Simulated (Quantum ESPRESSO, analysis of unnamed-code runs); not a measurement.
**Si (Fd-3m):O_i (0), modes by finite differences (Quantum ESPRESSO)**

Aim: the highest vibrational modes at O_i in Si (Fd-3m), charge 0, from forces under small displacements. Model: a cell of 32 host atoms with 1 O put in.

Main program and level: Quantum ESPRESSO 7.5; Quantum ESPRESSO plane-wave DFT, LDA, GBRV 1.5 LDA potentials; relaxation and finite-displacement force constants of a defect supercell.

**1. The structure**

The cell holds 33 atoms: 32 Si and 1 O. Cell: a = 9.354 Å, b = 9.354 Å, c = 9.354 Å, α = 109.5°, β = 109.5°, γ = 109.5°. It derives from Si. Nearest the centre at fractional (0.375, 0.375, 0.625): O33 at 0.41 Å, Si27 at 1.18 Å, Si6 at 1.18 Å, Si12 at 2.92 Å, Si11 at 2.93 Å, Si18 at 2.93 Å, Si21 at 2.94 Å, Si22 at 2.96 Å.

The host's cell was relaxed beforehand at this level; the supercell's shortest repeat is 9.4 Å, and it is sampled at the zone centre.

**2. Relaxation**

Harmonic modes want a structure without forces; the start is slightly displaced and has no symmetry.

pw.in reads:

```
&CONTROL
  calculation = 'relax'
  prefix = 'pwscf'
  outdir = './tmp'
  pseudo_dir = './pseudo'
  tprnfor = .true.
  disk_io = 'low'
  nstep = 90
  forc_conv_thr = 0.00047
  etot_conv_thr = 0.0001
/
&SYSTEM
  ibrav = 0
  nat = 33
  ntyp = 2
  ecutwfc = 45
  ecutrho = 360
  nbnd = 75
  occupations = 'smearing'
  smearing = 'fd'
  degauss = 0.00073499
  nosym = .true.
/
&ELECTRONS
  conv_thr = 3d-08
  electron_maxstep = 100
  mixing_beta = 0.5
/
&IONS
  ion_dynamics = 'bfgs'
/
ATOMIC_SPECIES
Si    28.0850 si_lda_v1.uspp.F.UPF
O     15.9990 o_lda_v1.2.uspp.F.UPF
CELL_PARAMETERS angstrom
  -5.4003887452    5.4003887452    5.4003887452
   5.4003887452   -5.4003887452    5.4003887452
   5.4003887452    5.4003887452   -5.4003887452
ATOMIC_POSITIONS crystal
Si     0.0000341749   -0.0003790112    0.0004166029
Si    -0.0020086295    0.2473859682    0.7481317142
Si     0.0011777051    0.4993999558    0.5019448028
Si     0.0011759279    0.7496339321    0.2498185785
Si     0.2486671517    0.0001057735    0.7488541744
Si     0.2474976380    0.2503300977    0.4990987991
Si     0.2456513231    0.4948018217    0.2455687072
Si     0.2486165133    0.7500502370   -0.0020867076
Si     0.4962451444   -0.0032775538    0.4999580865
Si     0.5000900047    0.2494092315    0.2491845117
Si     0.4979775451    0.4965160080   -0.0027885340
Si     0.5003518690    0.7477552006    0.7503500601
Si     0.7504177330   -0.0008556636    0.2511830651
Si     0.7502419908    0.2499334490   -0.0000017191
Si     0.7519928616    0.5001857750    0.7484043988
Si     0.7513592587    0.7480171002    0.4990448438
Si     0.0038367742    0.0001677509    0.7518872893
Si     0.0009043874    0.2491353410    0.4984379282
Si     0.0008560397    0.4996454430    0.2506862397
Si     0.0010594520    0.7499883138    0.0029244702
Si     0.2495333125    0.0004588656    0.4996386802
Si     0.2489229976    0.2480787626    0.2475467098
Si     0.2497523709    0.4994100926    0.0028386649
Si     0.2481313618    0.7461293590    0.7497948218
Si     0.5016106175    0.0011024833    0.2492216438
Si     0.4990336955    0.2504455624    0.0005030061
Si     0.5015214244    0.4990580951    0.7517683921
Si     0.5003219471    0.7494105274    0.5000679238
Si     0.7484367950   -0.0002899870   -0.0018211902
Si     0.7525265074    0.2502909614    0.7510034646
Si     0.7504562331    0.4994944626    0.5008947098
Si     0.7508026961    0.7522713764    0.2514536826
O      0.3455269063    0.3984726626    0.6236886872
K_POINTS gamma
```

Command:

```sh
$ OMP_NUM_THREADS=1 mpirun -n 4 pw.x -in pw.in > pw.out
```

Log:

```text
[shortened: banners, details of potentials and solvers, and blank lines are left out]
     gamma-point specific algorithms are used
     bravais-lattice index     =            0
     lattice parameter (alat)  =      17.6760  a.u.
     unit-cell volume          =    4251.3970 (a.u.)^3
     number of atoms/cell      =           33
     number of atomic types    =            2
     number of electrons       =       134.00
     number of Kohn-Sham states=           75
     kinetic-energy cutoff     =      45.0000  Ry
     charge density cutoff     =     360.0000  Ry
     scf convergence threshold =      3.0E-08
     mixing beta               =       0.5000
     number of iterations used =            8  plain     mixing
     energy convergence thresh.=      1.0E-04
     force convergence thresh. =      4.7E-04
     Exchange-correlation= SLA  PZ   NOGX NOGC
                           (   1   1   0   0   0   0   0)
     nstep                     =           90
     crystal axes: (cart. coord. in units of alat)
               a(1) = (  -0.577350   0.577350   0.577350 )
               a(2) = (   0.577350  -0.577350   0.577350 )
               a(3) = (   0.577350   0.577350  -0.577350 )
     PseudoPot. # 1 for Si read from file:
     si_lda_v1.uspp.F.UPF
     Pseudo is Ultrasoft + core correction, Zval =  4.0
[...]
PseudoPot. # 2 for O  read from file:
     o_lda_v1.2.uspp.F.UPF
     Pseudo is Ultrasoft + core correction, Zval =  6.0
[...]
atomic species   valence    mass     pseudopotential
     Si                4.00    28.08500     Si( 1.00)
     O                 6.00    15.99900     O ( 1.00)
     No symmetry found
     site n.     atom                  positions (alat units)
         1        Si     tau(   1) = (   0.0000020   0.0004791  -0.0004396  )
         2        Si     tau(   2) = (   0.5759221   0.2879460  -0.2902654  )
         3        Si     tau(   3) = (   0.5774467   0.0021492  -0.0007893  )
         4        Si     tau(   4) = (   0.5763553  -0.2878896   0.2892475  )
[...]
number of k points=     1  Fermi-Dirac smearing, width (Ry)=  0.0007
                       cart. coord. in units 2pi/alat
        k(    1) = (   0.0000000   0.0000000   0.0000000), wk =   2.0000000
     Dense  grid:   245205 G-vectors     FFT dimensions: ( 108, 108, 108)
     Smooth grid:    86740 G-vectors     FFT dimensions: (  75,  75,  75)
     starting charge     133.9807, renormalised to     134.0000
     Self-consistent Calculation
     iteration #  1     ecut=    45.00 Ry     beta= 0.50
     total energy              =    -339.02601530 Ry
     estimated scf accuracy    <       2.11121216 Ry
     iteration #  2     ecut=    45.00 Ry     beta= 0.50
     total energy              =    -339.27631202 Ry
     estimated scf accuracy    <       0.32397076 Ry
     iteration #  3     ecut=    45.00 Ry     beta= 0.50
     total energy              =    -339.30612985 Ry
     estimated scf accuracy    <       0.07126668 Ry
[...]
c_bands:  1 eigenvalues not converged
[...]
[... 307 further cycles ...]
[...]
estimated scf accuracy    <       0.00000016 Ry
     iteration #  4     ecut=    45.00 Ry     beta= 0.50
     total energy              =    -340.21116837 Ry
     estimated scf accuracy    <       0.00000002 Ry
     iteration #  5     ecut=    45.00 Ry     beta= 0.50
     total energy              =    -340.21116837 Ry
     estimated scf accuracy    <          1.2E-09 Ry
     iteration #  6     ecut=    45.00 Ry     beta= 0.50
     End of self-consistent calculation
          k = 0.0000 0.0000 0.0000 ( 10885 PWs)   bands (ev):
   -14.0575  -5.7283  -4.6780  -3.7980  -3.7905  -3.7615  -3.7487  -3.7427
    -3.7343  -3.7276  -3.6820  -3.6700  -3.6662  -2.7339  -2.6233  -1.6268
    -1.6201  -1.5930  -1.5852  -0.9636  -0.9376   0.3053   0.3786   0.6652
     0.7443   0.7529   0.7567   0.7594   0.7699   0.7940   0.7959   1.1334
[...]
the Fermi energy is     6.5095 ev
!    total energy              =    -340.21116837 Ry
     estimated scf accuracy    <          2.4E-10 Ry
     smearing contrib. (-TS)   =      -0.00000000 Ry
     internal energy E=F+TS    =    -340.21116837 Ry
     The total energy is F=E-TS. E is the sum of the following terms:
     one-electron contribution =      54.68958418 Ry
     hartree contribution      =      36.14421618 Ry
     xc contribution           =    -145.82463535 Ry
     ewald contribution        =    -285.22033338 Ry
     convergence has been achieved in   6 iterations
     Forces acting on atoms (cartesian axes, Ry/au):
     atom    1 type  1   force =    -0.00008547   -0.00003940    0.00019021
     atom    2 type  1   force =    -0.00003631    0.00030964    0.00007539
     atom    3 type  1   force =    -0.00006368   -0.00034312    0.00013278
     atom    4 type  1   force =     0.00004218   -0.00004992    0.00024006
[...]
Total force =     0.001702     Total SCF correction =     0.000023
     Energy error            =      5.9E-06 Ry
     Gradient error          =      4.9E-04 Ry/Bohr
     number of scf cycles    =  40
     number of bfgs steps    =  38
     energy             old  =    -340.2111624774 Ry
     energy             new  =    -340.2111683694 Ry
     CASE: energy            _new < energy            _old
     new trust radius        =       0.0017164929 bohr
     new conv_thr            =       0.0000000003 Ry
ATOMIC_POSITIONS (crystal)
Si              -0.0087975799       -0.0087078901        0.0040882296
Si               0.0112945919        0.2462218033        0.7512989933
Si               0.0001831939        0.4905592864        0.5079600195
Si               0.0083302974        0.7478771884        0.2522773378
[...]
Self-consistent Calculation
     iteration #  1     ecut=    45.00 Ry     beta= 0.50
     total energy              =    -340.21117221 Ry
     estimated scf accuracy    <       0.00000116 Ry
     iteration #  2     ecut=    45.00 Ry     beta= 0.50
     total energy              =    -340.21117232 Ry
     estimated scf accuracy    <       0.00000039 Ry
     iteration #  3     ecut=    45.00 Ry     beta= 0.50
     total energy              =    -340.21117244 Ry
     estimated scf accuracy    <       0.00000010 Ry
     iteration #  4     ecut=    45.00 Ry     beta= 0.50
     total energy              =    -340.21117245 Ry
     estimated scf accuracy    <          8.8E-09 Ry
     iteration #  5     ecut=    45.00 Ry     beta= 0.50
     total energy              =    -340.21117245 Ry
     estimated scf accuracy    <          5.2E-10 Ry
     iteration #  6     ecut=    45.00 Ry     beta= 0.50
     End of self-consistent calculation
          k = 0.0000 0.0000 0.0000 ( 10885 PWs)   bands (ev):
   -14.0576  -5.7283  -4.6785  -3.7982  -3.7911  -3.7614  -3.7486  -3.7421
    -3.7342  -3.7271  -3.6823  -3.6703  -3.6660  -2.7340  -2.6232  -1.6270
    -1.6204  -1.5924  -1.5850  -0.9638  -0.9378   0.3050   0.3783   0.6653
     0.7448   0.7527   0.7565   0.7591   0.7705   0.7939   0.7957   1.1332
[...]
the Fermi energy is     6.5092 ev
!    total energy              =    -340.21117245 Ry
     estimated scf accuracy    <          1.2E-10 Ry
     smearing contrib. (-TS)   =      -0.00000000 Ry
     internal energy E=F+TS    =    -340.21117245 Ry
     The total energy is F=E-TS. E is the sum of the following terms:
     one-electron contribution =      54.68572200 Ry
     hartree contribution      =      36.14619117 Ry
     xc contribution           =    -145.82481076 Ry
     ewald contribution        =    -285.21827486 Ry
     convergence has been achieved in   6 iterations
     Forces acting on atoms (cartesian axes, Ry/au):
     atom    1 type  1   force =    -0.00001525    0.00005950    0.00020016
     atom    2 type  1   force =    -0.00001341    0.00004251    0.00003393
     atom    3 type  1   force =    -0.00018475   -0.00030754   -0.00000336
     atom    4 type  1   force =    -0.00006889   -0.00004347    0.00027757
[...]
Total force =     0.001477     Total SCF correction =     0.000020
     Energy error            =      4.1E-06 Ry
     Gradient error          =      3.4E-04 Ry/Bohr
     bfgs converged in  41 scf cycles and  39 bfgs steps
     (criteria: energy <  1.0E-04 Ry, force <  4.7E-04 Ry/Bohr)
     End of BFGS Geometry Optimization
     Final energy             =    -340.2111724492 Ry
Begin final coordinates
ATOMIC_POSITIONS (crystal)
Si              -0.0087975799       -0.0087078901        0.0040882296
Si               0.0112945919        0.2462218033        0.7512989933
Si               0.0001831939        0.4905592864        0.5079600195
Si               0.0083302974        0.7478771884        0.2522773378
[...]
End final coordinates
   JOB DONE.
```

Run time: 15 min. Hardware: 4 MPI ranks of Arm Neoverse N1, shared host; peak memory 1.6 GiB.

Relaxation path (22 of 41):

```csv
step,energy less that of the first step (eV)
0,0.0000
2,-10.4901
4,-11.5382
6,-11.9247
8,-11.9930
10,-12.0383
11,-12.0509
13,-12.0583
15,-12.0617
17,-12.0665
19,-12.0735
21,-12.0821
23,-12.0904
25,-12.0975
27,-12.1107
29,-12.1245
30,-12.1306
32,-12.1352
34,-12.1380
36,-12.1389
38,-12.1393
40,-12.1395
```

The atoms that moved most (Å):

```csv
atom,dx,dy,dz,length
Si6,-0.256,-0.278,-0.137,0.401
Si27,0.284,0.237,0.139,0.395
Si18,-0.082,-0.081,-0.178,0.212
Si12,0.070,0.094,0.172,0.208
Si11,0.119,0.148,-0.068,0.202
Si13,0.016,-0.166,-0.113,0.201
Si29,0.164,-0.021,0.114,0.201
Si25,0.073,-0.019,-0.171,0.187
```

The relaxed structure:

```
CELL_PARAMETERS angstrom
-5.40039 5.40039 5.40039
5.40039 -5.40039 5.40039
5.40039 5.40039 -5.40039
ATOMIC_POSITIONS crystal
Si 0.99120 0.99129 0.00409
Si 0.01129 0.24622 0.75130
Si 0.00018 0.49056 0.50796
Si 0.00833 0.74788 0.25228
Si 0.24351 0.99486 0.74854
Si 0.20912 0.21401 0.44972
Si 0.24313 0.49636 0.24699
Si 0.24836 0.75217 0.98992
Si 0.49852 0.99221 0.50965
Si 0.50880 0.24836 0.25280
Si 0.50535 0.50120 0.02191
Si 0.52496 0.77016 0.76557
Si 0.72459 0.99009 0.23729
Si 0.75493 0.26627 0.99471
Si 0.74699 0.49724 0.74629
Si 0.75472 0.75540 0.49445
Si 0.99544 0.99331 0.75619
Si 0.97698 0.22509 0.48334
Si 0.99804 0.49790 0.25905
Si 0.99844 0.74173 0.99688
Si 0.24998 0.00234 0.50201
Si 0.25054 0.24352 0.22914
Si 0.25103 0.50701 0.00155
Si 0.26010 0.74834 0.74219
Si 0.48403 0.99205 0.25424
Si 0.49906 0.24208 0.99633
Si 0.53631 0.53819 0.79993
Si 0.50118 0.73899 0.49765
Si 0.75704 0.02542 0.01147
Si 0.75817 0.24942 0.73990
Si 0.75325 0.50668 0.50054
Si 0.76015 0.75734 0.24711
O 0.33900 0.40859 0.62664
```

From the first step to the last the energy fell by 12.139 eV, and the largest move was 0.40 Å (Si6 and 1 other atom alike).

**3. Displaced atoms**

Forces at +u and −u give one row of force constants by a central difference; the threshold is tighter, since small differences of forces are read.

5 atoms, the light atom and those nearest to it (Si6, Si12, Si18, Si27 and O33) are moved by ±0.015 Å along x, y and z, one at a time: 30 runs. The first:

pw.in reads:

```
&CONTROL
  calculation = 'scf'
  prefix = 'pwscf'
  outdir = './tmp'
  pseudo_dir = './pseudo'
  tprnfor = .true.
  disk_io = 'low'
/
&SYSTEM
  ibrav = 0
  nat = 33
  ntyp = 2
  ecutwfc = 45
  ecutrho = 360
  nbnd = 75
  occupations = 'smearing'
  smearing = 'fd'
  degauss = 0.00073499
  nosym = .true.
/
&ELECTRONS
  conv_thr = 7d-10
  electron_maxstep = 100
  mixing_beta = 0.5
  startingpot = 'file'
  startingwfc = 'file'
/
ATOMIC_SPECIES
Si    28.0850 si_lda_v1.uspp.F.UPF
O     15.9990 o_lda_v1.2.uspp.F.UPF
CELL_PARAMETERS angstrom
  -5.4003887452    5.4003887452    5.4003887452
   5.4003887452   -5.4003887452    5.4003887452
   5.4003887452    5.4003887452   -5.4003887452
ATOMIC_POSITIONS crystal
Si    -0.0087975799   -0.0087078901    0.0040882296
Si     0.0112945919    0.2462218033    0.7512989933
[... 3 atom lines left out ...]
Si     0.2091186128    0.2153978787    0.4511108023
[... 5 atom lines left out ...]
Si     0.5249629526    0.7701576383    0.7655731777
[... 2 atom lines left out ...]
Si     0.7469898605    0.4972424892    0.7462927541
[... 5 atom lines left out ...]
Si     0.2499773095    0.0023423262    0.5020121396
[... 5 atom lines left out ...]
Si     0.5363093466    0.5381902899    0.7999323650
[... 5 atom lines left out ...]
O      0.3389983980    0.4085911021    0.6266416633
K_POINTS gamma
```

Log:

```text
[shortened: banners, details of potentials and solvers, and blank lines are left out]
[banner, memory and clock lines left out]
     gamma-point specific algorithms are used
     bravais-lattice index     =            0
     lattice parameter (alat)  =      17.6760  a.u.
     unit-cell volume          =    4251.3970 (a.u.)^3
     number of atoms/cell      =           33
     number of atomic types    =            2
     number of electrons       =       134.00
     number of Kohn-Sham states=           75
     kinetic-energy cutoff     =      45.0000  Ry
     charge density cutoff     =     360.0000  Ry
     scf convergence threshold =      7.0E-10
     mixing beta               =       0.5000
     number of iterations used =            8  plain     mixing
     Exchange-correlation= SLA  PZ   NOGX NOGC
                           (   1   1   0   0   0   0   0)
     crystal axes: (cart. coord. in units of alat)
               a(1) = (  -0.577350   0.577350   0.577350 )
[...]
The initial density is read from file :
     ./tmp/pwscf.save/charge-density
     Self-consistent Calculation
     iteration #  1     ecut=    45.00 Ry     beta= 0.50
     total energy              =    -340.20969835 Ry
     estimated scf accuracy    <       0.00338991 Ry
     iteration #  2     ecut=    45.00 Ry     beta= 0.50
[...]
total energy              =    -340.21096402 Ry
     estimated scf accuracy    <          2.4E-09 Ry
     iteration # 10     ecut=    45.00 Ry     beta= 0.50
[...]
k = 0.0000 0.0000 0.0000 ( 10885 PWs)   bands (ev):
   -14.1244  -5.7270  -4.7023  -3.7975  -3.7906  -3.7587  -3.7480  -3.7405
[...]
the Fermi energy is     6.5056 ev
!    total energy              =    -340.21096402 Ry
     estimated scf accuracy    <          3.3E-10 Ry
[...]
convergence has been achieved in  10 iterations
     Forces acting on atoms (cartesian axes, Ry/au):
     atom    1 type  1   force =     0.00004717    0.00010196    0.00035433
[...]
Total force =     0.019560     Total SCF correction =     0.000032
```

Run time: 26 s. Hardware: 4 MPI ranks; peak memory 1.2 GiB.

Force on O33 when it is itself moved (eV/Å):

```csv
move,Fx,Fy,Fz
−x,0.3115,0.2292,0.2273
+x,-0.2867,-0.2090,-0.2022
−y,0.2206,0.3000,0.2218
+y,-0.2176,-0.3026,-0.2188
−z,0.2208,0.2246,0.2139
+z,-0.2084,-0.2158,-0.2002
```

The 30 runs took 13 min together.

**4. The modes**

The force constants among the moved atoms are symmetrised, corrected on the diagonal by the sum over all atoms, weighted by the masses and diagonalised.

Frequencies (cm⁻¹): 135, 173, 200, 244, 246, 334, 343, 387, 388, 391, 394, 458, 460, 591, 1004.

The highest, neighbours within 1.3 cm⁻¹ together:

```csv
mode (cm⁻¹),modes,mostly on,share
1004,1,O33,0.79
591,1,2 Si atoms,0.85
460,1,4 Si atoms,1.00
458,1,4 Si atoms,1.00
394,1,4 Si atoms,1.00
391,1,3 Si atoms,0.98
387,2,4 Si atoms,1.00
343,1,4 Si atoms,1.00
```

With one mass changed (modes that lie mostly on that atom and can be followed):

```csv
atom,new mass (u),mode (cm⁻¹),with the new mass (cm⁻¹),old over new
O33,17.999,1004,959,1.047
O33,17.999,200,193,1.038
O33,17.999,135,128,1.057
```

**5. What came out**

| Property | Result |
| --- | --- |
| atoms displaced | 5 |
| highest modes | 1004, 591, 460, 458 cm⁻¹ |
| highest mode lies on | O33, share 0.79 |

**Reading.** The highest mode lies at 1004 cm⁻¹, with a share of 0.79 on O33. In the relaxed cell the nearest neighbours of O33 are Si6 at 1.64 Å, Si27 at 1.65 Å and Si18 at 2.79 Å. A mass of 18.00 u on O33 moves the 1004 cm⁻¹ mode to 959 cm⁻¹, a ratio of 1.047 against 1.061 for the atom alone on a fixed wall. The host's spectrum isn't part of this session; modes inside it are discrete here only because the other atoms are held. The runs told in this session's steps took 28 min of wall time together, on 4 MPI ranks. Limits: harmonic modes at zero temperature, one cell at the zone centre, and LDA's own bond lengths, which move frequencies by a few per cent; hydrogen in a bridge or a short hydrogen bond is strongly anharmonic, and modes on the outer displaced atoms depend on the cut.

[Logs are printed without paths, hosts, clocks, repeated set-up lines and the standing remarks that a program may print on its own settings, such as how far it seeks lower states.]

[Hosts, paths, dates, database ids (printed as entryN), source tags and the programs' standing remarks are cut or masked in the printed files.]
